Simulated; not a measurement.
# The 1T-BiSI monolayer under a gate

How does the 1T-BiSI monolayer take up charge from its gate?

Main program and level: unnamed code; plane-wave DFT, PBE-D3(BJ), built-in PAW.

**1. The structure**

The cell holds 3 atoms: 1 I, 1 Bi and 1 S. Its edges and angles: a = 4.237 Å, b = 4.237 Å, c = 36.971 Å, α = 90.0°, β = 90.0°, γ = 120.0°. Vacuum lies along c.

**2. Relaxation**

The starting cell is a guess, so the in-plane lattice and the atoms are relaxed first, with the slab cut off from its images along the normal.

The input, input.yaml:

```yaml
crystal:
  lattice:
    - [4.237, 0.0, 0.0]
    - [-2.1185, 3.6693496358, 0.0]
    - [0.0, 0.0, 36.9712880095]
  atoms:
    - { symbol: I, position: [0.6666666667, 0.3333333333, 0.4598162768] }
    - { symbol: Bi, position: [0.0, 0.0, 0.5098325257] }
    - { symbol: S, position: [0.3333333333, 0.6666666667, 0.5401837232] }
  periodic: [true, true, false]
kpoints:
  mp_grid: { grid: [12, 12, 1] }
hamiltonian:
  xc: pbe
  dispersion: d3bj
scf:
  occupations: { method: fermi_dirac, width: 0.05 }
  convergence: { dr2_threshold: 1.0e-09 }
relax:
  f_tol: 0.004
  max_steps: 90
  cell: {}
output:
  write_potential: true
  write_density: true
  volumetric_format: npy
```

Run with:

```sh
$ dft run input.yaml --threads 4 --pin off --max-ram 6144MiB --backend cpu --events-out ev --progress --plain --runs-dir out
```

Numbers of over 12 decimals in the logs are rounded to 6 here.

Log:

```text
Warning: relax.cell: scf.convergence.dr2_threshold = 1e-9 eV is looser than the 1.78301521914e-10 eV advised for a relaxation that steers and ends on the stress (1e-10 eV for each atom of the cell: 3, times the square of relax.cell.stress_2d_tol = 0.05 N/m over 13.0 Å (the atoms' height at the walk's start and 5 Å past either face), 3.855e-2 GPa, over a crystal's default 0.05). What an SCF threshold leaves in a stress goes as its square root, and in the free energy as the threshold itself, and one threshold admits the most on a small cell: [figures from the program's tests cut] Set scf.convergence.dr2_threshold to 1.78301521914e-10 eV or tighter. [rest of the remark cut]
Engine: dft, x86_64-unknown-linux-gnu
Pseudopotentials: kind: paw
Pseudopotential: I, paw, valence charge 17, recommended cutoff 420 eV (normal), I.paw
Pseudopotential: Bi, paw, valence charge 15, recommended cutoff 420 eV (normal), Bi.paw
Pseudopotential: S, paw, valence charge 6, recommended cutoff 420 eV (normal), S.paw
Functional definition: PBE
  parameter kappa = 0.804
  parameter beta = 0.066725
  exchange = pbe_x(kappa = kappa, mu = beta*pi^2/3)
  correlation = pbe_c(beta = beta)
Crystal: 3 atoms, lattice volume = 574.794 Å³
Basis set: ecut = 420 eV, 11145 PW (Γ), exchange–correlation on 60×60×500 points (8 copies of the dense FFT grid, shifted against one another)
Bands: 23, of which v1, the nominal top of the filled ones, is band 19 counted from 1 (18 counted from 0)
Symmetry: 6 space group operations
Space group: P3m1 (ITA 156), of the structure as read, at distance tolerance 8.3e-5 Å
k-points: 19 of 144 (time reversal used)
Non-local potential: I, projectors of the file, l = 0: 2, l = 1: 2, l = 2: 2, l = 3: 2
Non-local potential: Bi, projectors of the file, l = 0: 2, l = 1: 2, l = 2: 2, l = 3: 2
Non-local potential: S, projectors of the file, l = 0: 2, l = 1: 2, l = 2: 2
PAW form: soft (Blöchl's): semilocal exchange-correlation on the pseudo side does not see the compensation charge
PAW one-centre angular grid: I, 590 points (default); XC on 64 Gauss nodes
PAW one-centre angular grid: Bi, 590 points (default); XC on 64 Gauss nodes
PAW one-centre angular grid: S, 110 points (default); XC on 64 Gauss nodes
Initial density: superposition of atomic densities (neutral atoms: chi_scale 0, normalization atom), corrected by the library's trained network
Initial wavefunctions: pseudopotential atomic-orbital guess
Functional: x = pbe(κ = 0.804, μ = 0.219515), c = pbe(β = 0.066725)
SCF iter   1: F=—  HF=-20813.127914 eV  |F-HF|=—  |Δ(HF+E_count)|=         —  Δρ=7.26e-4  dr2=3.02e-2  ethr=1.77e-3  ⟨swp⟩=17.8  Hψ=3782  notcnv=0
preconditioner: auto → Resta (q_TF=auto, 1.735 Å⁻¹)  ε∞=1.5  [insulator: Δε(μ)=1.532 eV  Ē_g=9.226 eV  σ=0.050 eV  W_gap=1.00  n_scr=38 (ndim 8)  ℏωp=6.6 eV  f_vac=0.812  D(μ)=0.00/eV (n_scr^D=0)  ε∞_Penn≈1.5  vacuum switching on, ρ_ref=6.2e-3 e/Å³]
SCF iter   2: F=—  HF=-20813.138375 eV  |F-HF|=—  |Δ(HF+E_count)|=   1.05e-2  Δρ=1.43e-3  dr2=1.13e-1  ethr=7.94e-5  ⟨swp⟩=5.0  Hψ=1207  notcnv=0
SCF iter   3: F=—  HF=-20813.126076 eV  |F-HF|=—  |Δ(HF+E_count)|=   1.23e-2  Δρ=2.15e-4  dr2=1.03e-3  ethr=7.94e-5  ⟨swp⟩=4.1  Hψ=735  notcnv=0
SCF iter   4: F=—  HF=-20813.126479 eV  |F-HF|=—  |Δ(HF+E_count)|=   4.03e-4  Δρ=1.09e-4  dr2=8.35e-5  ethr=2.72e-6  ⟨swp⟩=3.1  Hψ=871  notcnv=0
SCF iter   5: F=—  HF=-20813.126547 eV  |F-HF|=—  |Δ(HF+E_count)|=   6.81e-5  Δρ=3.60e-5  dr2=8.94e-6  ethr=2.20e-7  ⟨swp⟩=3.1  Hψ=854  notcnv=0
SCF iter   6: F=—  HF=-20813.126566 eV  |F-HF|=—  |Δ(HF+E_count)|=   1.92e-5  Δρ=1.06e-5  dr2=1.38e-6  ethr=2.35e-8  ⟨swp⟩=3.6  Hψ=986  notcnv=0
SCF iter   7: F=—  HF=-20813.126387 eV  |F-HF|=—  |Δ(HF+E_count)|=   1.80e-4  Δρ=3.65e-6  dr2=1.11e-7  ethr=3.62e-9  ⟨swp⟩=3.3  Hψ=850  notcnv=0
SCF iter   8: F=—  HF=-20813.126387 eV  |F-HF|=—  |Δ(HF+E_count)|=   2.64e-7  Δρ=9.71e-7  dr2=8.08e-9  ethr=2.91e-10  ⟨swp⟩=3.2  Hψ=856  notcnv=0
SCF iter   9: F=-20813.126387 eV  HF=-20813.126387 eV  |F-HF|=4.49e-9  |Δ(HF+E_count)|=   4.48e-8  Δρ=2.38e-7  dr2=2.67e-10  ethr=2.63e-12  ⟨swp⟩=13.0  Hψ=3735  notcnv=0
SCF 1 converged in 9 iterations: F = -20813.126387 eV  dr2 = 2.67e-10
  greatest PAW one-centre occupation: 0.999 electrons in one spin orbital (limit 2), on the I atom at site 0 (counted from 0), in its partial waves of l = 2
relax step   1: F+E_penalty+E_count = -20813.12638688 eV  Δ(F+E_penalty+E_count) = +0.000e0 eV  max|allowed force component| = 1.639e0 eV/Å  Δτ_max = 0.0000 Å  P = +2.335 N/m  Ω = 574.794 Å³  fix = [c, alpha, beta]  reactions: c +0.000 N/m  (9 SCF iters, accepted)
Crystal: 3 atoms, lattice volume = 577.840 Å³
Basis set: ecut = 420 eV, 11253 PW (Γ), exchange–correlation on 60×60×500 points (8 copies of the dense FFT grid, shifted against one another)
Initial density: handed on by an earlier stage of this run
Initial wavefunctions: those handed on with the density
iter 1 solved again at ethr=5.61e-4 eV; its pass at ethr=3.10e-3 eV (dr2=2.13e-1 eV) is discarded
SCF iter   1: F=—  HF=-20813.448660 eV  |F-HF|=—  |Δ(HF+E_count)|=         —  Δρ=2.62e-3  dr2=2.24e-1  ethr=5.61e-4  ⟨swp⟩=2.0  Hψ=3428  notcnv=0
preconditioner: auto → Resta (q_TF=auto, 1.733 Å⁻¹)  ε∞=1.5  [insulator: Δε(μ)=1.774 eV  Ē_g=8.873 eV  σ=0.050 eV  W_gap=1.00  n_scr=38 (ndim 8)  ℏωp=6.6 eV  f_vac=0.803  D(μ)=0.00/eV (n_scr^D=0)  ε∞_Penn≈1.5  vacuum switching on, ρ_ref=5.7e-3 e/Å³]
SCF iter   2: F=—  HF=-20813.517334 eV  |F-HF|=—  |Δ(HF+E_count)|=   6.87e-2  Δρ=4.08e-3  dr2=1.03e0  ethr=5.61e-4  ⟨swp⟩=6.0  Hψ=1314  notcnv=0  recentre
SCF iter   3: F=—  HF=-20813.422182 eV  |F-HF|=—  |Δ(HF+E_count)|=   9.52e-2  Δρ=1.49e-3  dr2=3.27e-2  ethr=5.61e-4  ⟨swp⟩=5.6  Hψ=1170  notcnv=0
SCF iter   4: F=—  HF=-20813.417234 eV  |F-HF|=—  |Δ(HF+E_count)|=   4.95e-3  Δρ=4.17e-4  dr2=6.52e-4  ethr=8.60e-5  ⟨swp⟩=3.4  Hψ=739  notcnv=0
SCF iter   5: F=—  HF=-20813.417152 eV  |F-HF|=—  |Δ(HF+E_count)|=   8.17e-5  Δρ=1.55e-4  dr2=9.29e-5  ethr=1.71e-6  ⟨swp⟩=3.7  Hψ=977  notcnv=0
SCF iter   6: F=—  HF=-20813.417174 eV  |F-HF|=—  |Δ(HF+E_count)|=   2.14e-5  Δρ=3.98e-5  dr2=1.24e-5  ethr=2.44e-7  ⟨swp⟩=3.1  Hψ=925  notcnv=0
SCF iter   7: F=—  HF=-20813.417178 eV  |F-HF|=—  |Δ(HF+E_count)|=   3.75e-6  Δρ=1.58e-5  dr2=1.34e-6  ethr=3.25e-8  ⟨swp⟩=2.6  Hψ=728  notcnv=0
SCF iter   8: F=—  HF=-20813.417000 eV  |F-HF|=—  |Δ(HF+E_count)|=   1.78e-4  Δρ=3.49e-6  dr2=1.13e-7  ethr=3.51e-9  ⟨swp⟩=3.1  Hψ=803  notcnv=0
SCF iter   9: F=—  HF=-20813.417000 eV  |F-HF|=—  |Δ(HF+E_count)|=   5.95e-8  Δρ=9.83e-7  dr2=3.85e-9  ethr=2.96e-10  ⟨swp⟩=2.9  Hψ=812  notcnv=0
[...]
SCF iter   5: F=—  HF=-20813.431629 eV  |F-HF|=—  |Δ(HF+E_count)|=   1.11e-4  Δρ=6.38e-5  dr2=5.24e-5  ethr=3.08e-6  ⟨swp⟩=2.0  Hψ=533  notcnv=0
SCF iter   6: F=—  HF=-20813.431579 eV  |F-HF|=—  |Δ(HF+E_count)|=   4.97e-5  Δρ=1.99e-5  dr2=1.51e-6  ethr=1.38e-7  ⟨swp⟩=2.7  Hψ=697  notcnv=0
SCF iter   7: F=—  HF=-20813.431399 eV  |F-HF|=—  |Δ(HF+E_count)|=   1.80e-4  Δρ=5.09e-6  dr2=3.28e-7  ethr=3.97e-9  ⟨swp⟩=3.3  Hψ=912  notcnv=0
SCF iter   8: F=—  HF=-20813.431399 eV  |F-HF|=—  |Δ(HF+E_count)|=   9.81e-9  Δρ=1.06e-6  dr2=9.02e-9  ethr=8.63e-10  ⟨swp⟩=3.1  Hψ=843  notcnv=0
SCF iter   9: F=-20813.431399 eV  HF=-20813.431399 eV  |F-HF|=2.76e-9  |Δ(HF+E_count)|=   1.02e-8  Δρ=4.03e-7  dr2=6.28e-10  ethr=2.63e-12  ⟨swp⟩=11.0  Hψ=4127  notcnv=0
SCF 3 converged in 9 iterations: F = -20813.431399 eV  dr2 = 6.28e-10
relax step   3: F+E_penalty+E_count = -20813.43139918 eV  Δ(F+E_penalty+E_count) = -1.440e-2 eV  max|allowed force component| = 2.635e-1 eV/Å  Δτ_max = 0.0659 Å  P = -1.182 N/m  Ω = 576.749 Å³  energy of the carried Pulay correction = -4.708e-5 eV  fix = [c, alpha, beta]  reactions: c -0.000 N/m  (9 SCF iters, accepted)
[...]
relax step   4: F+E_penalty+E_count = -20813.45655832 eV  Δ(F+E_penalty+E_count) = -2.516e-2 eV  max|allowed force component| = 3.923e-2 eV/Å  Δτ_max = 0.0371 Å  P = -0.694 N/m  Ω = 563.195 Å³  energy of the carried Pulay correction = +2.827e-4 eV  fix = [c, alpha, beta]  reactions: c -0.000 N/m  (10 SCF iters, accepted)
[...]
relax step   5: F+E_penalty+E_count = -20813.46670540 eV  Δ(F+E_penalty+E_count) = -1.015e-2 eV  max|allowed force component| = 6.028e-2 eV/Å  Δτ_max = 0.0368 Å  P = -0.023 N/m  Ω = 546.295 Å³  energy of the carried Pulay correction = +7.050e-4 eV  fix = [c, alpha, beta]  reactions: c -0.000 N/m  (10 SCF iters, accepted)
[...]
relax step   6: F+E_penalty+E_count = -20813.46693124 eV  Δ(F+E_penalty+E_count) = -2.258e-4 eV  max|allowed force component| = 1.185e-2 eV/Å  Δτ_max = 0.0042 Å  P = -0.015 N/m  Ω = 546.388 Å³  energy of the carried Pulay correction = +7.027e-4 eV  fix = [c, alpha, beta]  reactions: c -0.000 N/m  (8 SCF iters, accepted)
[...]
relax step   7: F+E_penalty+E_count = -20813.46694828 eV  Δ(F+E_penalty+E_count) = -1.704e-5 eV  max|allowed force component| = 2.931e-4 eV/Å  Δτ_max = 0.0012 Å  P = +0.001 N/m  Ω = 546.237 Å³  energy of the carried Pulay correction = +7.065e-4 eV  fix = [c, alpha, beta]  reactions: c +0.000 N/m  (7 SCF iters, accepted)
Initial wavefunctions: pseudopotential atomic-orbital guess (no wavefunctions were taken with the density)
iter 1 solved again at ethr=3.49e-6 eV; its pass at ethr=3.10e-3 eV (dr2=1.33e-3 eV) is discarded
SCF iter   1: F=—  HF=-20813.466302 eV  |F-HF|=—  |Δ(HF+E_count)|=         —  Δρ=2.21e-5  dr2=5.08e-7  ethr=3.49e-6  ⟨swp⟩=4.7  Hψ=5041  notcnv=0
eigensolver tolerance schedule: the retry pair's looser diagonalisation over-reported the residual by 2608.64 of it (diagonalisation noise at an unbounded share of the residual, at the tolerance the schedule requests for it); recorded, not acted on — ethr = c·dr2/N_el stays at c = 1.0e-1
preconditioner: auto → Resta (q_TF=auto, 1.750 Å⁻¹)  ε∞=1.6  [insulator: Δε(μ)=2.031 eV  Ē_g=8.830 eV  σ=0.050 eV  W_gap=1.00  n_scr=20 (ndim 8)  ℏωp=6.7 eV  f_vac=0.798  D(μ)=0.00/eV (n_scr^D=0)  ε∞_Penn≈1.6  vacuum switching on, ρ_ref=5.7e-3 e/Å³]
SCF iter   2: F=—  HF=-20813.466287 eV  |F-HF|=—  |Δ(HF+E_count)|=   1.53e-5  Δρ=1.02e-5  dr2=1.19e-7  ethr=1.34e-9  ⟨swp⟩=6.2  Hψ=1633  notcnv=0
SCF iter   3: F=—  HF=-20813.466287 eV  |F-HF|=—  |Δ(HF+E_count)|=   1.75e-7  Δρ=3.55e-6  dr2=5.32e-7  ethr=3.13e-10  ⟨swp⟩=3.7  Hψ=976  notcnv=0  recentre
SCF iter   4: F=—  HF=-20813.466287 eV  |F-HF|=—  |Δ(HF+E_count)|=   4.25e-8  Δρ=2.12e-6  dr2=9.22e-8  ethr=3.13e-10  ⟨swp⟩=3.2  Hψ=849  notcnv=0
SCF iter   5: F=—  HF=-20813.466287 eV  |F-HF|=—  |Δ(HF+E_count)|=   3.88e-9  Δρ=1.01e-6  dr2=2.33e-9  ethr=2.43e-10  ⟨swp⟩=1.7  Hψ=471  notcnv=0
SCF iter   6: F=-20813.466287 eV  HF=-20813.466287 eV  |F-HF|=9.09e-11  |Δ(HF+E_count)|=   1.17e-9  Δρ=2.38e-7  dr2=9.46e-11  ethr=2.63e-12  ⟨swp⟩=18.2  Hψ=4310  notcnv=0
SCF 8 converged in 6 iterations: F = -20813.466287 eV  dr2 = 9.46e-11
relax step   8: F+E_penalty+E_count = -20813.46628720 eV  Δ(F+E_penalty+E_count) = +6.611e-4 eV  max|allowed force component| = 4.397e-4 eV/Å  Δτ_max = 0.0000 Å  P = -0.000 N/m  Ω = 546.237 Å³  fix = [c, alpha, beta]  reactions: c -0.000 N/m  stress off target by 2.12e-4 N/m on what of the cell is left free  SCF on the basis re-selected at this cell (its energy is not comparable with the rows above)  (6 SCF iters)
basis re-selected at this cell: Δ(F+E_penalty+E_count) = +6.611e-4 eV, ΔP = -0.001 N/m vs the last step (what re-selecting the basis moved, of the pressure what is left beyond the Pulay correction that the steps carried, after the strain that the cell walked since its last selection, with what the two solves' SCF thresholds leave and, on support functions, any second-order correction that the steps lacked; it is no m [...]
WARN: The output density's exchange-correlation potential varies sharply where the density is thin. Do not read a vacuum level from v_tot or v_xc, or from such a field of the output density. On a cell that repeats whose density bears no net charge and no dipole along the vacuum's axis use v_es (v_loc + v_h of the components); under efield.dipole_correction with no amplitude use v_es + v_field, which holds any externa [...]
SCF converged after 6 iterations
Free energy (F): -20813.466287 eV
Harris-Foulkes:  -20813.466287 eV  (|F-HF|=9.09e-11)
Internal energy: -20813.466287 eV  (E = F + TS)
E sigma→0 (E₀):  -20813.466287 eV
Fermi energy:    -5.208085 eV
--- Per-component energies (eV) ---
  E_band       = -987.150982
  E_kinetic    = 594.885727
  E_local      = -70513.348444  (includes V_loc(G=0)·N_el)
  E_nonlocal   = 499.840051
  E_hartree    = 34748.873540
  E_xc         = -376.472643
  E_vxc        = -359.894502  (∫ρ·V_xc dr)
  E_paw        = -16078.627190  (= ΣΔE_a)
  E_vpaw       = -706.380059  (= ΣTr[D̂ρ^β])
  E_aug_tail   = -0.000439  (compensation charges beyond the density's cutoff)
  E_ewald      = 30312.128918
  E_disp       = -0.745806  (pairwise vdW)
  E_smearing   = -0.000000  (= −TS)
  E_closure    = -0.000000  (closes the sum)
  Σ components = -20813.466287   (vs F -20813.466287, Δ=0.00e0)
--- Forces (eV/Å), atoms counted from 1 ---
  atom   1  I      0.00000000     0.00000000    -0.00023280
  atom   2  Bi     0.00000000     0.00000000    -0.00020642
  atom   3  S      0.00000000    -0.00000000     0.00043991
  max |Σ_I F_I| component: 6.95e-7 eV/Å
--- 2D stress c σ (N/m, compression-positive) ---
       -0.000212      -0.000000       0.000000
       -0.000000      -0.000212       0.000000
        0.000000       0.000000      -0.000000
  P = ½ c Tr σ = -0.0002 N/m
--- Band table (eV; the first three rows and the last of 19) ---
  k-point 0: bands = [... 15 lower, -7.6460, -6.7791, -6.5181, -6.5181, -4.2708, -3.3936, -3.3936, -0.7397]
  k-point 1: bands = [... 15 lower, -7.6298, -6.8712, -6.5417, -6.5087, -4.0908, -3.3771, -3.2828, -0.6268]
  k-point 2: bands = [... 15 lower, -7.7353, -7.3558, -6.6161, -6.3153, -3.9980, -3.0170, -3.0149, -0.4001]
  k-point 18: bands = [... 15 lower, -9.2096, -7.4694, -7.4550, -6.6514, -2.6844, -2.6161, -2.2347, 1.3548]
--- Relaxed structure (7 steps of the walk, 7 accepted, 1 SCFs on fresh bases) ---
  F+E_penalty+E_count = -20813.46628720 eV   max|allowed force component| = 4.397e-4 eV/Å   (the final SCF, on the basis selected at the relaxed cell)
  cell:  # Å, volume = 546.2375 Å³
    - [4.130410, -3.944633993707393e-18, 0]
    - [-2.065205, 3.577040, 0]
    - [0, 0, 36.9712880095]
  atoms:
    - { symbol: I, position: [0.666667, 0.333333, 0.451546] }
    - { symbol: Bi, position: [9.086456487296563e-19, 0, 0.510770] }
    - { symbol: S, position: [0.333333, 0.666667, 0.547516] }
```

Elapsed: 37 s, on 4 threads of Intel Xeon Platinum 8488C (Sapphire Rapids), shared host; peak memory 0.99 GiB.

Step by step:

```tsv
step	energy less that of the first step (eV)	largest force component (eV/Å)	volume (Å³)
1	0.0000	1.6394	574.79
2	-0.2906	0.3240	577.84
3	-0.3050	0.2635	576.75
4	-0.3302	0.0392	563.19
5	-0.3403	0.0603	546.30
6	-0.3405	0.0119	546.39
7	-0.3406	0.0003	546.24
8*	-0.3399	0.0004	546.24
```

Relaxation steps marked * repeat the geometry before them on a plane-wave basis chosen anew for their cell, so energy and pressure can jump there.

The run keeps the 6 symmetry operations that it works with, so distortions that break them were not tested.

```tsv
cell as run	before	after	change
a (Å)	4.237	4.130	-2.5 %
b (Å)	4.237	4.130	-2.5 %
```

The atoms that moved most (Å, along periodic axes as changes of fractional coordinates times the final cell, across vacuum about the mean position):

```tsv
atom	dx	dy	dz	length
I1	0.000	0.000	-0.306	0.306
S3	0.000	0.000	0.271	0.271
Bi2	0.000	0.000	0.035	0.035
```

Final coordinates:

```
I Bi S
1.0
     4.13041    0.00000    0.00000
    -2.06520    3.57704    0.00000
     0.00000    0.00000   36.97129
I Bi S
1 1 1
Cartesian
  2.0652 1.1923 16.6942
  0.0000 0.0000 18.8838
  0.0000 2.3847 20.2424
```

This step gave:

- gap on the k-mesh: 2.031 eV

The lattice constant a goes from 4.237 to 4.130 Å.

(Part 1 of 3 ends here.)

[Logs are printed without paths, hosts, clocks, repeated set-up lines and the standing remarks that a program may print on its own settings, such as how far it seeks lower states.]

[Hosts, paths, dates, database ids (printed as entryN), source tags and the programs' standing remarks are cut or masked in the printed files.]

[Maps of the electrostatic potential energy from the program leave out the sawtooth potential of an applied field or a dipole correction, so their vacuum need not be flat; planar profiles and work functions include it.]
